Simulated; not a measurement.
# λ, α²F and ρ(T) of TePt (R-3m), part 2 of 4

How good a conductor is TePt (R-3m) when only phonons scatter, and how much computing does the answer need?

DFT PBEsol, scalar-relativistic, plane waves, PAW.

So far. Step 2 (Relaxation): The largest force is now 0.0042 eV/Å and the largest stress component 0.023 GPa. Step 3 (Relaxing tightly for phonons): The largest force is now 1.4e-4 eV/Å and the largest stress component 0.0029 GPa, small enough for phonons. The relaxed cell has a = 3.961, c = 19.883 Å (conventional setting).

### 4. Phonons by linear response: q 2×2×2, k 6×6×6

Before any scattering is computed, the phonons show whether the structure is a minimum.

Input file input.yaml:

```yaml
crystal:
  lattice:
    - [1.9804332812, 1.143403688, 6.6278177913]
    - [-1.9804332812, 1.143403688, 6.6278177913]
    - [0.0, -2.286807376, 6.6278177913]
  atoms:
    - { symbol: Te, position: [0.5983774108, 0.5983774108, 0.5983774108] }
    - { symbol: Te, position: [0.4016225892, 0.4016225892, 0.4016225892] }
    - { symbol: Pt, position: [0.8699170969, 0.8699170969, 0.8699170969] }
    - { symbol: Pt, position: [0.1300829031, 0.1300829031, 0.1300829031] }
kpoints:
  mp_grid: { grid: [6, 6, 6] }
hamiltonian:
  xc: pbesol
scf:
  occupations: { method: methfessel_paxton, width: 0.2 }
output:
  eigenvalues: true
phonons:
  method: dfpt
  qmesh: [2, 2, 2]
  temperatures: { t_max: 1000, t_step: 50 }
  qpath:
    path:
      - [[0.0, 0.0, 0.0], [0.5, 0.5, 0.5], [0.81349219, 0.18650781, 0.5]]
      - [[0.5, -0.18650781, 0.18650781], [0.5, 0.0, 0.0], [0.0, 0.0, 0.0], [0.34325391, -0.34325391, 0.0]]
      - [[0.65674609, 0.0, 0.34325391], [0.5, 0.0, 0.5], [0.0, 0.0, 0.0]]
    npoints: 10
```

Launch:

```bash
> dft run input.yaml --threads 8 --pin off --max-ram 16384MiB --backend cpu --events-out ev --progress --plain --runs-dir out
```

Numbers of over 12 decimals in the logs are rounded to 6 here.

The log of the run:

```text
Warning: phonons: the dynamical matrix that this run interpolates holds no multipole term above the dipole-dipole one, and a site of this crystal is no centre of inversion, so its interpolated transverse optical and acoustic branches and sound speeds can stay off near Gamma, and the density of states and the thermodynamics with them. What a run solves at a wave vector of phonons.qpoints, Gamma apart, where the deck admits one, is free of this, and under fd what a larger phonons.supercell samples
[...]
Crystal: 4 atoms, lattice volume = 90.050 Å³
Basis set: ecut = 420 eV, 1763 PW (Γ), exchange–correlation on 96×96×96 points (8 copies of the dense FFT grid, shifted against one another)
Bands: 41, of which v1, the nominal top of the filled ones, is band 34 counted from 1 (33 counted from 0)
Symmetry: 12 space group operations
k-points: 32 of 216
[...]
SCF iter   1: F=—  HF=-38572.016553 eV  |F-HF|=—  |Δ(HF+E_count)|=         —  Δρ=5.03e-3  dr2=2.38e-2  ethr=1.77e-3  ⟨swp⟩=6.4  Hψ=5136  notcnv=0
[...]
SCF iter  10: F=-38572.011307 eV  HF=-38572.011307 eV  |F-HF|=7.28e-12  |Δ(HF+E_count)|=  2.18e-11  S|Δr|=    0.00e0  Δρ=2.96e-8  dr2=6.42e-13  ethr=1.00e-12  ⟨swp⟩=11.1  Hψ=6540  notcnv=0
SCF 1 converged in 10 iterations: F = -38572.011307 eV  dr2 = 6.42e-13
[...]
SCF iter   6: F=-38572.011307 eV  HF=-38572.011307 eV  |F-HF|=0.00e0  |Δ(HF+E_count)|=    0.00e0  S|Δr|=    0.00e0  Δρ=7.88e-8  dr2=4.78e-12  ethr=1.00e-12  ⟨swp⟩=3.1  Hψ=2381  notcnv=0
SCF 2 converged in 6 iterations: F = -38572.011307 eV  dr2 = 4.78e-12
phonons: the bands overlap, so this run is a metal and interpolates without the dipole-dipole term. If the crystal is really an insulator or semiconductor, its LO-TO splitting is missing
NSCF: frozen V_eff on 32 k-points
WARN: eigensolver did not converge (k=3): 1 band(s) unlocked after 20 sweeps at ethr=2.12e-12 eV (storage-precision floor; scheduled 1.00e-12 eV) (lowest unlocked band 40, counted from 0; max residual 9.67e-6 eV among the unlocked bands, 9.67e-6 eV over every band; other slots of this pass that fall short are told together in one closing line; warning suppressed until the next SCF loop or pass starts)
[...]
DFPT response loops at q = (0, 0, 0) (fractional): preconditioner auto → Kerker (q_TF=auto, 2.604 Å⁻¹) (partly filled bands, converged f_vac=0.014); β = 1.00, the filter's whole step (`scf.mixing.beta` (0.50) is not read by the response loops under this deck's `scf.mixing.preconditioner`; to damp them name `kerker` or `kerker_dos`, under which they read `scf.mixing.beta`, and type it under 1.00, their step now; both keys bind the ground state too); Broyden in place of MSR1
[...]
SCF converged after 10 iterations
Stability not checked: this state was not tested for a lower state beside it, because cold or Methfessel-Paxton smearing, or corrected tetrahedra, fill the levels in a way that the test cannot read (fill_not_monotonic; see scf.lower_state_search)
Free energy (F): -38572.011307 eV
[...]
Internal energy: -38572.001148 eV  (E = F + TS)
E sigma→0 (E₀):  -38572.008768 eV
Entropy (-TS):   -0.010160 eV (-2.540 meV/atom)
Fermi energy:    14.554612 eV
[...]
--- Band table (eV; the first three rows and the last of 32) ---
  k-point 0: bands = [... 30 lower, 12.8190, 15.1889, 15.1889, 15.4177, 15.7870, 17.4164, 17.4164, 19.1404, ... 3 higher]
  k-point 1: bands = [... 30 lower, 12.8609, 13.5227, 15.0536, 15.2410, 16.0356, 16.7336, 17.2143, 19.6672, ... 3 higher]
  k-point 2: bands = [... 30 lower, 12.4192, 12.6976, 13.1052, 14.4031, 15.4216, 15.9532, 17.6173, 18.4270, ... 3 higher]
  k-point 31: bands = [... 30 lower, 12.8697, 12.9030, 15.7823, 15.7823, 16.4716, 16.4716, 18.0661, 19.0854, ... 3 higher]
--- Phonons (Γ-DFPT): 4 representative perturbations + reference (Σ response iterations 12) ---
  ASR residual: 1.414e-4 → 0.000e0 eV/Å²; symmetrization residual: 7.996e-5 eV/Å²
  ASR residual per site (eV/Å²): 1.41e-4 1.41e-4 2.81e-5 2.81e-5
  Γ frequencies (cm⁻¹): 0.00 0.00 0.00 84.93 84.93 113.02 147.74 159.33 159.33 161.84 176.86 176.86
--- Phonons (arbitrary-q DFPT): 4 irreducible q on the 2×2×2 mesh ---
  q = [0.0000, 0.0000, 0.0000] (star 1, of the zone-centre solve; hermiticity 1.34e-5, symmetrization 2.35e-12): -0.00 0.00 0.00 84.93 84.93 113.02 147.74 159.33 159.33 161.84 176.86 176.86
  q = [0.0000, 0.0000, -0.5000] (star 3, 6 solved perturbations on 68 of 216 k-point pairs; hermiticity 1.52e-5, symmetrization 2.59e-6): 54.50 69.85 77.67 96.80 98.65 103.17 149.77 157.07 159.60 172.42 179.32 181.80
  q = [0.0000, -0.5000, -0.5000] (star 3, 4 solved perturbations in 360 linear systems a pass and spin channel, the states on 112 of 216 k-point pairs; hermiticity 1.37e-5, symmetrization 4.15e-6): 52.55 59.98 76.91 97.39 98.35 107.27 158.49 161.62 163.17 168.31 180.82 181.36
[...]
sum rule: each row above includes the acoustic sum rule's correction from the zone centre's row sums; it moved no ω² by more than (0.55 cm⁻¹)²
  mesh force constants: q→R imaginary residual 0.00e0; ASR residual 1.414e-4 → 0.000e0 eV/Å²; symmetrization residual 3.636e-15 eV/Å²
  interpolated dispersion: 73 rows × 12 modes
  density of states and harmonic sums: on the 18×18×18 q-mesh, interpolated from the force constants of a 2×2×2 supercell (no non-analytic term)
  largest difference from the sums on the solved wave vectors: F 8.49e-2 eV, S 1.17e-4 and C_V 3.23e-5 eV/K
  zero-point energy: 0.091260 eV/cell   skipped modes (ω ≤ 0): 3   left out of the sums: 4.29e-5 of the cell's modes: C_V's classical limit lies that fraction below 3 k_B per atom; for a crystal, a wire or a layer, F and S can be off by more, and a phonons.interpolated_qmesh denser along its periods is the remedy for the sampling
```

The job ended after 98 s (8 threads of Arm Neoverse V2, shared host; peak memory 1.6 GiB).

Reading the cycles: dr2 is the Hartree energy of the density residual (eV), the measure of convergence; HF is the Harris–Foulkes estimate of the energy, which meets the free energy F at convergence.

Numbers from this step:

- zero point energy: 0.09126 eV/cell
- share of imaginary modes in the plain interpolation between solved wavevectors: 0
- highest frequency, solved or plainly interpolated: 182.3 cm⁻¹
- Debye temperature (second moment): 244 K

Solved on the 2×2×2 mesh alone; all other wavevectors are interpolated. Phonon branches along the path, in cm⁻¹:

```
     point  branch 1  branch 2  branch 3  branch 4  branch 9  branch 10  branch 11  branch 12
         Γ         0         0         0        85       159        162        177        177
   halfway        18        18        31        88       157        162        179        179
         T        25        25        45        90       155        162        181        181
   halfway        44        59        68        93       166        168        177        180
        H2        64        73        80        97       166        174        177        180
jump to H0        64        73        80        97       166        174        177        180
   halfway        64        71        82        92       168        170        176        182
         L        54        70        78        97       160        172        179        182
   halfway        44        44        70        86       158        171        178        178
         Γ         0         0         0        85       159        162        177        177
   halfway        49        62        68        87       165        168        176        180
        S0        64        73        80        97       166        174        178        179
jump to S2        64        73        80        97       166        174        178        179
   halfway        62        63        79        95       166        171        178        182
         F        53        60        77        97       163        168        181        181
   halfway        43        46        72        90       157        172        178        179
         Γ         0         0         0        85       159        162        177        177
```

Lowest modes at the softest wavevector of the mesh. Modes at q = (0.500, 0.500, 0.500), with each element's share of the kinetic energy:

```
mode  frequency (cm⁻¹)  Te %  Pt %
   1              24.7    39    61
   2              24.7    39    61
   3              45.3    32    68
   4              90.0    66    34
   5              90.0    66    34
   6             108.2    53    47
```

Displacements in mode 2 (24.7 cm⁻¹), the largest set to 1, in the home cell:
```
Te1  0.00 -0.98  0.00
Te2  0.00 -0.98  0.00
Pt3  0.00  1.00  0.00
Pt4  0.00  1.00  0.00
```

Displacements in mode 6 (108.2 cm⁻¹), the largest set to 1, in the home cell:
```
Te1  0.00  0.00  1.00
Te2  0.00  0.00 -1.00
Pt3  0.00  0.00 -0.77
Pt4  0.00  0.00  0.77
```

Among the solved wavevectors the lowest mode, translations apart, is 24.7 cm⁻¹, so these are real on this k mesh.

### 5. Resistivity: q 2×2×2, k 6×6×6, scattering 8×8×8

A first run on coarse meshes.

Edit input.yaml of step 4 so:

```diff
@@ -28 +28,6 @@
     npoints: 10
+  electrical_resistivity:
+    mesh: [8, 8, 8]
+    temperatures: [20.0, 50.0, 80.0, 100.0, 150.0, 200.0, 273.0, 300.0, 400.0, 500.0, 600.0, 800.0]
+  superconductivity: { mesh: [8, 8, 8], eliashberg_equations: false }
+  electron_occupations: "off"
```

The log of the run:

```text
[...]
Crystal: 4 atoms, lattice volume = 90.050 Å³
Basis set: ecut = 420 eV, 1763 PW (Γ), exchange–correlation on 96×96×96 points (8 copies of the dense FFT grid, shifted against one another)
Bands: 41, of which v1, the nominal top of the filled ones, is band 34 counted from 1 (33 counted from 0)
Symmetry: 12 space group operations
k-points: 32 of 216
[...]
SCF iter   1: F=—  HF=-38572.016553 eV  |F-HF|=—  |Δ(HF+E_count)|=         —  Δρ=5.03e-3  dr2=2.38e-2  ethr=1.77e-3  ⟨swp⟩=6.4  Hψ=5136  notcnv=0
[...]
SCF iter  10: F=-38572.011307 eV  HF=-38572.011307 eV  |F-HF|=7.28e-12  |Δ(HF+E_count)|=  2.18e-11  S|Δr|=    0.00e0  Δρ=2.96e-8  dr2=6.42e-13  ethr=1.00e-12  ⟨swp⟩=11.1  Hψ=6540  notcnv=0
SCF 1 converged in 10 iterations: F = -38572.011307 eV  dr2 = 6.42e-13
[...]
SCF iter   6: F=-38572.011307 eV  HF=-38572.011307 eV  |F-HF|=0.00e0  |Δ(HF+E_count)|=    0.00e0  S|Δr|=    0.00e0  Δρ=7.88e-8  dr2=4.78e-12  ethr=1.00e-12  ⟨swp⟩=3.1  Hψ=2381  notcnv=0
SCF 2 converged in 6 iterations: F = -38572.011307 eV  dr2 = 4.78e-12
[...]
SCF iter   1: F=—  HF=-38572.016553 eV  |F-HF|=—  |Δ(HF+E_count)|=         —  Δρ=5.03e-3  dr2=2.38e-2  ethr=1.77e-3  ⟨swp⟩=6.4  Hψ=5136  notcnv=0
[...]
SCF iter  10: F=-38572.011307 eV  HF=-38572.011307 eV  |F-HF|=1.46e-11  |Δ(HF+E_count)|=  2.18e-11  S|Δr|=    0.00e0  Δρ=2.96e-8  dr2=6.51e-13  ethr=1.00e-12  ⟨swp⟩=3.0  Hψ=2970  notcnv=0
SCF 3 converged in 10 iterations: F = -38572.011307 eV  dr2 = 6.51e-13
[...]
SCF converged after 10 iterations
[...]
Free energy (F): -38572.011307 eV
[...]
Internal energy: -38572.001148 eV  (E = F + TS)
E sigma→0 (E₀):  -38572.008768 eV
Entropy (-TS):   -0.010160 eV (-2.540 meV/atom)
Fermi energy:    14.554612 eV
[...]
--- Band table (eV; the first three rows and the last of 32) ---
  k-point 0: bands = [... 30 lower, 12.8190, 15.1889, 15.1889, 15.4177, 15.7870, 17.4164, 17.4164, 19.1404, ... 3 higher]
  k-point 1: bands = [... 30 lower, 12.8609, 13.5227, 15.0536, 15.2410, 16.0356, 16.7336, 17.2143, 19.6672, ... 3 higher]
  k-point 2: bands = [... 30 lower, 12.4192, 12.6976, 13.1052, 14.4031, 15.4216, 15.9532, 17.6173, 18.4270, ... 3 higher]
  k-point 31: bands = [... 30 lower, 12.8697, 12.9030, 15.7823, 15.7823, 16.4716, 16.4716, 18.0661, 19.0854, ... 3 higher]
[...]
ASR residual: 4.160e-5 → 0.000e0 eV/Å²; symmetrization residual: 3.441e-7 eV/Å²
  ASR residual per site (eV/Å²): 1.70e-5 1.70e-5 4.16e-5 4.16e-5
[...]
--- Phonons (arbitrary-q DFPT): 4 irreducible q on the 2×2×2 mesh ---
[...]
interpolated dispersion: 73 rows × 12 modes
[...]
--- Electrical resistivity: potentials and phonons of a 2×2×2 supercell ---
  scattering by harmonic phonons alone, with no dipole-dipole term; scattering by other electrons, impurities, surfaces and spin disorder is left out, and so is spin–orbit coupling
  the resistivity is that of a variational response, whose dependence on the energy is improved iteratively
  at the Fermi level of each mesh (of a tensor a third of its trace):
           mesh   spin    states/(eV spin)  plasma energy (eV)         λ      λ_tr    ħω_log (meV)
          8×8×8                     0.9335              6.1838    0.3933    0.3805          10.531
          4×4×4                     0.9168              5.5764    0.3752    0.3639          10.515
  resistivity on the deck's mesh, µΩ·cm:
     T (K)       trace/3  mesh converged            xx            yy            zz    lowest order   relaxation time
     20.00     8.6765e-2              no     6.5418e-2     6.5418e-2     1.2946e-1       1.2445e-1         9.8152e-2
     50.00      1.0653e0              no     8.3515e-1     8.3515e-1      1.5256e0        1.1836e0          1.1148e0
     80.00      2.4686e0              no      1.9479e0      1.9479e0      3.5099e0        2.5872e0          2.5456e0
    100.00      3.4293e0              no      2.7122e0      2.7122e0      4.8634e0        3.5377e0          3.5197e0
    150.00      5.7570e0              no      4.5651e0      4.5651e0      8.1407e0        5.8559e0          5.8787e0
    200.00      7.9973e0              no      6.3475e0      6.3475e0      1.1297e1        8.1059e0          8.1516e0
    273.00      1.1190e1              no      8.8867e0      8.8867e0      1.5798e1        1.1326e1          1.1394e1
    300.00      1.2359e1              no      9.8155e0      9.8155e0      1.7445e1        1.2506e1          1.2581e1
    400.00      1.6654e1              no      1.3231e1      1.3231e1      2.3500e1        1.6849e1          1.6946e1
    500.00      2.0922e1              no      1.6626e1      1.6626e1      2.9514e1        2.1171e1          2.1285e1
    600.00      2.5184e1              no      2.0020e1      2.0020e1      3.5512e1        2.5489e1          2.5617e1
    800.00      3.3721e1              no      2.6832e1      2.6832e1      4.7501e1        3.4153e1          3.4297e1
  mean free path at 20 K (of a tensor a third of its trace): 1691 nm by what each carries, 1407 by the Fermi surface alone
  Hall coefficient in a weak field at 20 K (a third of the trace): 1.498e-10 m³/C (how far it moves between the two finest meshes is not known); by each state's relaxation time: 1.533e-10 m³/C; by a constant relaxation time: 1.354e-10 m³/C
[...]
the resistivity times a path that all electrons share, by the Fermi surface of the deck's mesh alone (a third of the trace): 1.160e-15 Ω·m²
  not converged in the mesh (λ; λ_tr; the resistivity at 20 K by 23.61 %; the resistivity at 50 K by 27.76 %; the resistivity at 80 K by 28.60 %; the resistivity at 100 K by 28.80 %; the resistivity at 150 K by 28.92 %; the resistivity at 200 K by 28.88 %; the resistivity at 273 K by 28.78 %; the resistivity at 300 K by 28.74 %; the resistivity at 400 K by 28.64 %; the resistivity at 500 K by 28.59 %; the resistivity [...]
  vibrations of 8 cells: unjudged by the run; compare a larger repeat
  the changes of the potential over all sites missed a rigid shift's by 0.00 % (the site terms' by 0.07 %)
  between the force constants' wavevectors the phonons are obtained by Fourier interpolation alone: phonons.electron_occupations is off
--- Superconductivity: potentials and phonons of a 2×2×2 supercell ---
  pairing by harmonic phonons, in the closed forms alone; spin fluctuations are left out, and so is spin–orbit coupling
           mesh         λ    ħω_log (meV)  μ* declared at (meV)
          8×8×8    0.3933          10.531               13.170
          4×4×4    0.3752          10.515               13.146
  λ by the species' shares of the modes' patterns: Te 0.1881, Pt 0.2052
  transition temperature on the deck's mesh (K), isotropic and anisotropic, restricted to the Fermi surface (FSR) and over the full bandwidth (FBW), and the last with the density of states resolved in a narrower window:
        μ*   McMillan   Allen–Dynes      iso. FSR      iso. FBW    aniso. FSR    aniso. FBW  narrow window
      0.08      0.735         0.747             -             -             -             -              -
      0.10      0.466         0.473             -             -             -             -              -
      0.12      0.269         0.273             -             -             -             -              -
      0.13      0.195         0.198             -             -             -             -              -
      0.14      0.137         0.139             -             -             -             -              -
      0.16      0.059         0.059             -             -             -             -              -
      0.20      0.005         0.005             -             -             -             -              -
  not judged without the Eliashberg equations: between neighbouring meshes, the two finest first, λ moves by 4.61 %
  vibrations of 8 cells: unjudged by the run; compare a larger repeat
[...]
```

It took 2.4 min on 8 threads; peak memory 1.6 GiB.

Numbers from this step:

- resistivity at 300 K: 12.36 μΩ cm, mean of the axes
- coupling constant λ: 0.3933
- density of states at the Fermi level: 0.9335 states/eV a spin and cell
- log mean phonon energy ħω_log: 10.53 meV
- transport coupling constant λ_tr: 0.3659, 0.3659, 0.4098 (xx, yy, zz)
- Drude plasma energy: 6.601, 6.601, 5.251 eV (xx, yy, zz)
- resistivity times mean free path: 10.14, 10.14, 14.51 × 10⁻¹⁶ Ω m² (xx, yy, zz)
- second-moment phonon energy ħω₂: 13.17 meV

The Eliashberg function α²F has structure finer than the step of the table below, so its rows give means over 0.5 meV, whole bins alone (the curve runs from 0.088 to 22.5 meV). Peaks (meV: height): α²F 11.71: 0.385, 13.12: 0.448, 18.58: 0.445, 19.46: 0.361, 20.52: 0.398, 21.05: 0.312, 22.10: 0.425; α²F tr 11.71: 0.343, 13.12: 0.409, 18.58: 0.490, 19.46: 0.384, 20.52: 0.471, 21.05: 0.367, 22.10: 0.401.

Table of Eliashberg function α²F by phonon energy; means over each step:

```
phonon energy (meV)      α²F   α²F tr
                0.5        0        0
                1.0   1.2e-4   4.9e-5
                1.5   6.3e-4   3.4e-4
                2.0  0.00189  0.00100
                2.5  0.00410  0.00247
                3.0  0.00799  0.00545
                3.5   0.0145   0.0101
                4.0   0.0212   0.0148
                4.5   0.0275   0.0196
                5.0   0.0385   0.0284
                5.5   0.0642   0.0498
                6.0   0.0799   0.0661
                6.5    0.107   0.0989
                7.0    0.129    0.129
                7.5    0.169    0.180
                8.0    0.162    0.176
                8.5    0.112    0.117
                9.0   0.0935   0.0938
                9.5    0.169    0.180
               10.0    0.154    0.178
               10.5   0.0416   0.0269
               11.0    0.204    0.168
               11.5    0.261    0.232
               12.0    0.277    0.255
               12.5   0.0381   0.0377
               13.0    0.236    0.218
               13.5    0.135    0.114
               14.0  0.00502  0.00289
               14.5        0        0
               15.0        0        0
               15.5        0        0
               16.0        0        0
               16.5        0        0
               17.0        0        0
               17.5        0        0
               18.0   0.0649   0.0577
               18.5    0.302    0.326
               19.0    0.150    0.167
               19.5    0.288    0.306
               20.0    0.246    0.270
               20.5    0.272    0.302
               21.0    0.208    0.239
               21.5   0.0833   0.0993
               22.0    0.301    0.287
```

Some states were left unconverged by the eigensolver. By its own test the run is not converged in the mesh. λ = 0.393 and 12.4 μΩ cm at 300 K. The run's own test puts 29 % between its two finest meshes on the component of the resistivity at 300 K that moves most, so it is not converged.

[end of part 2 of 4]

[Logs are printed without paths, hosts, clocks, repeated set-up lines and the standing remarks that a program may print on its own settings, such as how far it seeks lower states.]

[Hosts, paths, dates, database ids (printed as entryN), source tags and the programs' standing remarks are cut or masked in the printed files.]
